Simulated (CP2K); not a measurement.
# Inner-shell spectrum of acetylacetylene

Where do the core excitations of acetylacetylene lie (C K edge), and which settings decide that?

Program: CP2K 2026.2. Level of theory: linear-response TDDFT with core-valence separation, all-electron GAPW. Results are calculated unless marked as measured.

**1. The starting structure**

Bond lengths: C1–C2 1.202 Å, C2–C3 1.447 Å, C3–C4 1.500 Å, C3–O5 1.224 Å, C1–H6 1.065 Å, C4–H7 1.093 Å, C4–H8 1.093 Å, C4–H9 1.094 Å. Angles: C1–C2–C3 179.8°, C2–C1–H6 179.3°, C2–C3–C4 116.2°, C2–C3–O5 119.9°, C4–C3–O5 123.9°, C3–C4–H7 109.9°, C3–C4–H8 109.9°, C3–C4–H9 109.5°, H7–C4–H8 110.0°, H7–C4–H9 108.7°, H8–C4–H9 108.7°.

**2. Geometry**

The start structure is a rough guess, built from the bonding pattern.

run.inp reads:

```
&GLOBAL
  PROJECT mol
  RUN_TYPE GEO_OPT
  PRINT_LEVEL LOW
  PREFERRED_DIAG_LIBRARY SCALAPACK
&END GLOBAL
&MOTION
  &GEO_OPT
    OPTIMIZER BFGS
    MAX_ITER 60
    MAX_FORCE 6.0E-4
    MAX_DR 6.0E-3
    RMS_DR 3.0E-3
  &END GEO_OPT
&END MOTION
&FORCE_EVAL
  &DFT
    BASIS_SET_FILE_NAME BASIS_MOLOPT_UZH
    POTENTIAL_FILE_NAME POTENTIAL_UZH
    CHARGE 0
    &MGRID
      CUTOFF 320
      REL_CUTOFF 40
    &END MGRID
    &SCF
      EPS_SCF 1.0E-6
      MAX_SCF 60
    &END SCF
    &XC
      &XC_FUNCTIONAL PBE
      &END XC_FUNCTIONAL
    &END XC
  &END DFT
  &SUBSYS
    &CELL
      ABC 13 13 13
      PERIODIC XYZ
    &END CELL
    &TOPOLOGY
      &CENTER_COORDINATES
      &END CENTER_COORDINATES
    &END TOPOLOGY
    &COORD
      C     2.182000    0.638500   -0.141600
      C     1.155700    0.047500    0.061000
      C    -0.078000   -0.667400    0.306600
      C    -1.340900    0.026700   -0.109000
      O    -0.047600   -1.775100    0.826800
      H     3.098300    1.153300   -0.316400
      H    -1.442700    0.970700    0.433200
      H    -1.326200    0.213200   -1.186200
      H    -2.200600   -0.607400    0.125700
    &END COORD
    &KIND C
      BASIS_SET TZV2P-MOLOPT-PBE-GTH-q4
      POTENTIAL GTH-PBE-q4
    &END KIND
    &KIND O
      BASIS_SET TZV2P-MOLOPT-PBE-GTH-q6
      POTENTIAL GTH-PBE-q6
    &END KIND
    &KIND H
      BASIS_SET TZV2P-MOLOPT-PBE-GTH-q1
      POTENTIAL GTH-PBE-q1
    &END KIND
  &END SUBSYS
&END FORCE_EVAL
```

On the command line:

```sh
$ OMP_NUM_THREADS=2 cp2k.psmp -i run.inp -o run.out
```

Numbers of over 12 decimals in the logs are rounded to 6 here.

The program printed:

```text
 [... set-up and first SCF ...]
    19 DIIS/Diag.  0.55E-06    1.4     0.00000034       -41.0652432179 -1.02E-12
  *** SCF run converged in    19 steps ***
  Electronic density on regular grids:        -26.0000000202       -0.0000000202
  Core density on regular grids:               25.9999999983       -0.0000000017
  Total charge density on r-space grids:       -0.0000000219
  Total charge density g-space grids:          -0.0000000219
  Overlap energy of the core charge distribution:               1.67922e-05
[...]
Total charge density on r-space grids:        0.0000000537
  Total charge density g-space grids:           0.0000000537
  Overlap energy of the core charge distribution:               1.3095e-05
  Self energy of the core charge distribution:               -100.493747
  Core Hamiltonian energy:                                     30.265453
  Hartree energy:                                              40.915256
  Exchange-correlation energy:                                -11.753460
  Total energy:                                               -41.066485
 ENERGY| Total FORCE_EVAL ( QS ) energy [hartree]            -41.066485
```

Elapsed: 4.2 min, on 2 threads of Arm Neoverse V1, shared host; peak memory 1.2 GiB; 7 min of CPU time.

The optimisation converged. Bond lengths (Å): C1–C2 1.214, C2–C3 1.456, C3–C4 1.510, C3–O5 1.230, C–H 1.071 to 1.100.

**3. C K edge, PBEh(45%), aug-cc-pVDZ**

One atom of each bonding pattern is excited: C1 (bonded to C and H), C2 (bonded to 2 C), C3 (bonded to 2 C and O) and C4 (bonded to C and 3 H).

run.inp reads:

```
&GLOBAL
  PROJECT mol
  RUN_TYPE ENERGY
  PRINT_LEVEL LOW
  PREFERRED_DIAG_LIBRARY SCALAPACK
&END GLOBAL
&FORCE_EVAL
  &DFT
    BASIS_SET_FILE_NAME EMSL_BASIS_SETS
    POTENTIAL_FILE_NAME POTENTIAL
    AUTO_BASIS RI_XAS MEDIUM
    CHARGE 0
    &MGRID
      CUTOFF 300
      REL_CUTOFF 50
      NGRIDS 5
    &END MGRID
    &QS
      METHOD GAPW
    &END QS
    &POISSON
      PERIODIC NONE
      PSOLVER WAVELET
    &END POISSON
    &SCF
      SCF_GUESS ATOMIC
      EPS_SCF 1.0E-07
      MAX_SCF 60
    &END SCF
    &XC
      &XC_FUNCTIONAL
        &HYB_GGA_XC_PBEH
          _BETA 0.45
        &END HYB_GGA_XC_PBEH
      &END XC_FUNCTIONAL
      &HF
        FRACTION 0.45
        &MEMORY
          MAX_MEMORY 4800
        &END MEMORY
      &END HF
    &END XC
    &XAS_TDP
      &DONOR_STATES
        DEFINE_EXCITED BY_INDEX
        ATOM_LIST 1 2 3 4
        STATE_TYPES 1s 1s 1s 1s
        N_SEARCH 5
        LOCALIZE
      &END DONOR_STATES
      TAMM_DANCOFF T
      N_EXCITED 30
      GRID C 150 200
      &KERNEL
        RI_REGION 3
        &XC_FUNCTIONAL
          &HYB_GGA_XC_PBEH
            _BETA 0.45
          &END HYB_GGA_XC_PBEH
        &END XC_FUNCTIONAL
        &EXACT_EXCHANGE
          FRACTION 0.45
        &END EXACT_EXCHANGE
      &END KERNEL
    &END XAS_TDP
    &LOCALIZE
    &END LOCALIZE
  &END DFT
  &SUBSYS
    &CELL
      ABC 14 14 14
      PERIODIC NONE
    &END CELL
    &TOPOLOGY
      &CENTER_COORDINATES
      &END CENTER_COORDINATES
    &END TOPOLOGY
    &COORD
      C     2.203525    0.628041   -0.135310
      C     1.159866    0.040524    0.065650
      C    -0.084940   -0.674445    0.307711
      C    -1.354923    0.028269   -0.108181
      O    -0.071452   -1.790171    0.825086
      H     3.134129    1.129599   -0.305186
      H    -1.440570    0.994698    0.409956
      H    -1.327895    0.247460   -1.185836
      H    -2.217740   -0.603975    0.126109
    &END COORD
    &KIND C
      BASIS_SET aug-cc-pVDZ
      POTENTIAL ALL
    &END KIND
    &KIND O
      BASIS_SET aug-cc-pVDZ
      POTENTIAL ALL
    &END KIND
    &KIND H
      BASIS_SET aug-cc-pVDZ
      POTENTIAL ALL
    &END KIND
  &END SUBSYS
&END FORCE_EVAL
```

The program printed:

```text
[banner, memory and clock lines left out]
 [... set-up lines ...]
 [... banner ...]
 TOTAL NUMBERS AND MAXIMUM NUMBERS
  Total number of            - Atomic kinds:                                   3
                             - Atoms:                                          9
                             - Shell sets:                                    60
                             - Shells:                                        65
                             - Primitive Cartesian functions:                113
                             - Cartesian basis functions:                    161
                             - Spherical basis functions:                    151
  Maximum angular momentum of the orbital basis functions:                     2
 SCF PARAMETERS         Density guess:                                    ATOMIC
                        max_scf:                                              60
                        max_scf_history:                                       0
                        max_diis:                                              4
                        eps_scf:                                        1.00E-07
                        eps_scf_history:                                0.00E+00
                        eps_diis:                                       1.00E-01
                        eps_eigval:                                     1.00E-05
                        level_shift [a.u.]:                             0.000000
                        Mixing method:                           DIRECT_P_MIXING
                        No outer SCF
 Extrapolation method: initial_guess
 Number of electrons:                                                         36
 Number of occupied orbitals:                                                 18
 Number of molecular orbitals:                                                18
 Number of orbital functions:                                                151
 Number of independent orbital functions:                                    151
 SCF WAVEFUNCTION OPTIMIZATION
  Step     Update method      Time    Convergence         Total energy    Change
     1 P_Mix/Diag. 0.40E+00   10.6     1.84277651      -230.7974761296 -2.31E+02
     2 P_Mix/Diag. 0.40E+00    3.4     1.00778336      -230.2162133437  5.81E-01
     3 P_Mix/Diag. 0.40E+00    3.3     0.58242624      -229.9655069535  2.51E-01
     4 P_Mix/Diag. 0.40E+00    3.2     0.34080197      -229.8531530966  1.12E-01
     5 P_Mix/Diag. 0.40E+00    3.2     0.20202724      -229.8000097208  5.31E-02
     6 P_Mix/Diag. 0.40E+00    3.1     0.12063700      -229.7734436557  2.66E-02
     7 P_Mix/Diag. 0.40E+00    3.1     0.07247699      -229.7594936850  1.39E-02
     8 DIIS/Diag.  0.21E-02    3.2     0.04940461      -229.7518726767  7.62E-03
     9 DIIS/Diag.  0.61E-03    3.1     0.00081986      -229.7416015220  1.03E-02
    10 DIIS/Diag.  0.11E-02    3.3     0.00162435      -229.7415997017  1.82E-06
    11 DIIS/Diag.  0.15E-03    3.3     0.00021560      -229.7416022559 -2.55E-06
    12 DIIS/Diag.  0.53E-04    3.3     0.00003305      -229.7416022955 -3.96E-08
    13 DIIS/Diag.  0.26E-04    3.3     0.00001101      -229.7416022973 -1.88E-09
    14 DIIS/Diag.  0.45E-05    3.3     0.00000242      -229.7416022976 -2.81E-10
    15 DIIS/Diag.  0.15E-05    3.3     0.00000179      -229.7416022977 -3.41E-11
    16 DIIS/Diag.  0.11E-05    3.3     0.00000077      -229.7416022977 -6.03E-12
    17 DIIS/Diag.  0.10E-05    3.3     0.00000069      -229.7416022977 -7.39E-13
    18 DIIS/Diag.  0.39E-06    3.3     0.00000017      -229.7416022977 -2.27E-13
    19 DIIS/Diag.  0.22E-06    3.3     0.00000016      -229.7416022977 -5.68E-14
    20 DIIS/Diag.  0.51E-07    3.3     0.00000001      -229.7416022977 -1.42E-13
  *** SCF run converged in    20 steps ***
  Electronic density on regular grids:        -26.7048965812        9.2951034188
  Core density on regular grids:               36.0000000000       -0.0000000000
  Hard and soft densities (Lebedev):         -182.2481807666     -172.9530769159
  Total Rho_soft + Rho1_hard - Rho1_soft      -36.0000004319
  Total charge density (r-space):              -0.0000004319
  Total Rho_soft + Rho0_soft (g-space):        -0.0000004901
  Overlap energy of the core charge distribution:               5.67048e-05
  Self energy of the core charge distribution:               -195.003003
  Core Hamiltonian energy:                                    -34.205427
  Hartree energy:                                              71.231523
  Exchange-correlation energy:                                 -7.200026
  Hartree-Fock Exchange energy:                               -13.613318
  GAPW| Exc from hard and soft atomic rho1:                   -10.577497
  GAPW| local Eh = 1 center integrals:                        -40.373912
  Total energy:                                              -229.741602
  !===========================================================================!
  !                              XAS TDP                                      !
  !    Starting TDDFPT driven X-rays absorption spectroscopy calculations     !
  !===========================================================================!
  # Create and initialize the XAS_TDP environment
 LOCALIZE| The spread relative to a set of orbitals is computed
 LOCALIZE| Orbitals to be localized: Those with index between          1 and        5
 LOCALIZE| Spread defined by the Berry phase operator
 LOCALIZE| Optimal unitary transformation generated by Jacobi algorithm
  XAS_TDP| Reference calculation: Restricted Closed-Shell Kohn-Sham
  XAS_TDP| Tamm-Dancoff Approximation (TDA): On
  XAS_TDP| Transition Dipole Representation: VELOCITY
  XAS_TDP| EPS_PGF_XAS: 1.0E-05 (= EPS_PGF_ORB)
  XAS_TDP| EPS_FILTER: 1.0E-10
  XAS_TDP| Radial Grid(s) Info: Kind,  na,  nr
                                   C, 150, 200
  XAS_TDP| RI Region's Radius:  3.00 Ang
  XAS_TDP| XC Kernel Functional(s) used for the kernel:
 [... set-up lines ...]
  XAS_TDP| Exact Exchange Kernel: Yes
  EXACT_EXCHANGE| Scale: 0.450
  EXACT_EXCHANGE| Potential : Coulomb
  EXACT_EXCHANGE| EPS_SCREENING: 1.0E-08
  XAS_TDP| Overlap matrix occupation:  1.00
  # Localizing core orbitals for better identification
    Spread Functional     sum_in -w_i ln(|z_in|^2)    sum_in w_i(1-|z_in|^2)
                          sum_in w_i(1-|z_in|^2)/n
    Initial Spread (Berry) :                 0.8068677075        0.8047244386
                                             0.1609448877
    Localization by iterative Jacobi rotation
    Localization  for spin   1 converged in      2 iterations
    Spread Functional     sum_in -w_i ln(|z_in|^2)    sum_in w_i(1-|z_in|^2)
                          sum_in w_i(1-|z_in|^2)/n
    Total Spread (Berry) :                   0.4472981939        0.4469070538
                                             0.0893814108
  # Diagonalize localized MOs wrt the KS matrix in the subspace of each excited
    atom for better donor state identification.
  # Assign the relevant subset of the    5  lowest energy MOs to excited atoms
                    Associated    Associated        Distance to   MO spread (Ang^2)
  Spin  MO index    atom index     atom kind    MO center (Ang)   -w_i ln(|z_ij|^2)
     1         2             3             C          8.237E-05           2.755E-02
     1         3             1             C          2.830E-05           2.758E-02
     1         4             2             C          3.357E-05           2.758E-02
     1         5             4             C          1.760E-05           2.757E-02
  # Integrating the xc kernel on the atomic grids ...
      Excited atom, natoms in RI_REGION:
                 1                    4
                 2                    8
                 3                    8
                 4                    7
  # Computing the RI 3-center Coulomb integrals ...
  # Computing the RI 3-center Exchange integrals for batch    1(/   2) of 2 atoms of kind: C
  # Start of calculations for donor state of type 1s for atom   2 of kind C
    The following localized MO(s) have been associated with the donor state(s)
    based on the overlap with the components of a minimal STO basis:
                                             Spin   MO index     overlap(sum)
                                                1          4          0.98629
    The next best overlap for spin 1 is 0.00000 for MO with index    1
    Mulliken population analysis retricted to the associated MO(s) yields:
                                                  Spin  MO index     charge
                                                     1         4      0.985
    Calculations done:
    First singlet XAS excitation energy (eV):                281.190730
  # Start of calculations for donor state of type 1s for atom   3 of kind C
    The following localized MO(s) have been associated with the donor state(s)
    based on the overlap with the components of a minimal STO basis:
                                             Spin   MO index     overlap(sum)
                                                1          2          0.99042
    The next best overlap for spin 1 is 0.00000 for MO with index    1
    Mulliken population analysis retricted to the associated MO(s) yields:
                                                  Spin  MO index     charge
                                                     1         2      0.990
    Calculations done:
    First singlet XAS excitation energy (eV):                282.058978
  # Computing the RI 3-center Exchange integrals for batch    2(/   2) of 2 atoms of kind: C
  # Start of calculations for donor state of type 1s for atom   1 of kind C
    The following localized MO(s) have been associated with the donor state(s)
    based on the overlap with the components of a minimal STO basis:
                                             Spin   MO index     overlap(sum)
                                                1          3          0.98393
    The next best overlap for spin 1 is 0.00000 for MO with index    1
    Mulliken population analysis retricted to the associated MO(s) yields:
                                                  Spin  MO index     charge
                                                     1         3      0.983
    Calculations done:
    First singlet XAS excitation energy (eV):                280.999495
  # Start of calculations for donor state of type 1s for atom   4 of kind C
    The following localized MO(s) have been associated with the donor state(s)
    based on the overlap with the components of a minimal STO basis:
                                             Spin   MO index     overlap(sum)
                                                1          5          0.99062
    The next best overlap for spin 1 is 0.00000 for MO with index    1
    Mulliken population analysis retricted to the associated MO(s) yields:
                                                  Spin  MO index     charge
                                                     1         5      0.990
    Calculations done:
    First singlet XAS excitation energy (eV):                282.193152
  !===========================================================================!
  !     End of TDDFPT driven X-rays absorption spectroscopy calculations      !
  !===========================================================================!
 ENERGY| Total FORCE_EVAL ( QS ) energy [hartree]           -229.741602
```

Elapsed: 89 s, on 2 threads; peak memory 1.9 GiB; 2.5 min of CPU time.

151 basis functions. The leading line of an atom is its first one with 35 % of the strongest within 2.5 eV of its lowest line over the strength cut. The first lines with a strength over 0.0015, states within 0.01 eV together:

```
                    atom  energy (eV)  states  strength, one atom
  C1 (bonded to C and H)       281.00       1              0.0471
                               282.44       1              0.0480
                               284.91       1              0.0070
                               285.53       1              0.0045
                               286.26       1              0.0059
                               286.36       1              0.0043
                               286.64       1              0.0041
      C2 (bonded to 2 C)       281.19       1              0.0217
                               282.05       1              0.0536
                               284.75       1              0.0357
                               286.29       1              0.0035
                               286.50       1              0.0015
                               288.28       1              0.0028
                               288.55       1              0.0077
C3 (bonded to 2 C and O)       282.06       1              0.0631
                               287.23       1              0.0020
                               287.71       1              0.0025
                               288.28       1              0.0109
                               288.52       1              0.0026
                               288.98       1              0.0025
                               289.67       1              0.0033
C4 (bonded to C and 3 H)       284.13       1              0.0076
                               284.86       1              0.0263
                               284.90       1              0.0114
                               285.33       1              0.0150
                               286.19       1              0.0016
                               286.31       1              0.0100
                               286.92       1              0.0057
```

On this uncorrected scale the thresholds (GW2X ionisation energy less its shift, from the run below) lie at C1 286.9, C2 286.8, C3 289.4 and C4 286.4 eV; lines above them are discretised continuum.

Broadened with Gaussians of full width 0.5 eV, alike atoms added (oscillator strength per eV; rows of zeros left out):

```csv
E (eV),sum,C1,C2,C3
280.50,0.006,0.006,0.000,0.000
280.75,0.049,0.044,0.005,0.000
281.00,0.116,0.088,0.027,0.000
281.25,0.083,0.044,0.039,0.000
281.50,0.027,0.005,0.018,0.004
281.75,0.080,0.001,0.038,0.041
282.00,0.223,0.010,0.098,0.114
282.25,0.204,0.060,0.065,0.079
282.50,0.111,0.087,0.011,0.014
282.75,0.032,0.031,0.000,0.001
283.00,0.003,0.003,0.000,0.000
283.75,0.003,0.000,0.000,0.000
284.00,0.012,0.000,0.000,0.000
284.25,0.018,0.000,0.004,0.000
284.50,0.055,0.002,0.034,0.000
284.75,0.138,0.010,0.067,0.000
285.00,0.113,0.012,0.033,0.000
285.25,0.052,0.007,0.004,0.000
285.50,0.032,0.009,0.000,0.000
285.75,0.014,0.006,0.000,0.000
286.00,0.024,0.009,0.003,0.000
286.25,0.052,0.021,0.008,0.000
286.50,0.042,0.020,0.007,0.000
286.75,0.023,0.009,0.002,0.000
287.00,0.025,0.005,0.002,0.002
287.25,0.046,0.014,0.003,0.004
287.50,0.070,0.019,0.003,0.005
287.75,0.078,0.007,0.003,0.006
288.00,0.057,0.001,0.005,0.011
288.25,0.046,0.002,0.012,0.023
288.50,0.048,0.005,0.022,0.018
288.75,0.039,0.006,0.019,0.009
289.00,0.030,0.007,0.007,0.008
289.25,0.031,0.007,0.008,0.005
289.50,0.042,0.003,0.015,0.009
289.75,0.049,0.008,0.009,0.022
290.00,0.054,0.012,0.002,0.035
290.25,0.061,0.006,0.006,0.046
290.50,0.049,0.001,0.015,0.029
290.75,0.032,0.001,0.013,0.015
291.00,0.033,0.007,0.004,0.013
291.25,0.038,0.013,0.001,0.010
291.50,0.025,0.007,0.002,0.010
291.75,0.017,0.001,0.004,0.007
292.00,0.013,0.001,0.004,0.007
```

[end of part 1 of 2]

[Banner, clock and machine lines of the logs are left out without a mark of their own.]

[Logs are printed without paths, hosts, clocks, repeated set-up lines and the standing remarks that a program may print on its own settings, such as how far it seeks lower states.]

[Hosts, paths, dates, database ids (printed as entryN), source tags and the programs' standing remarks are cut or masked in the printed files.]
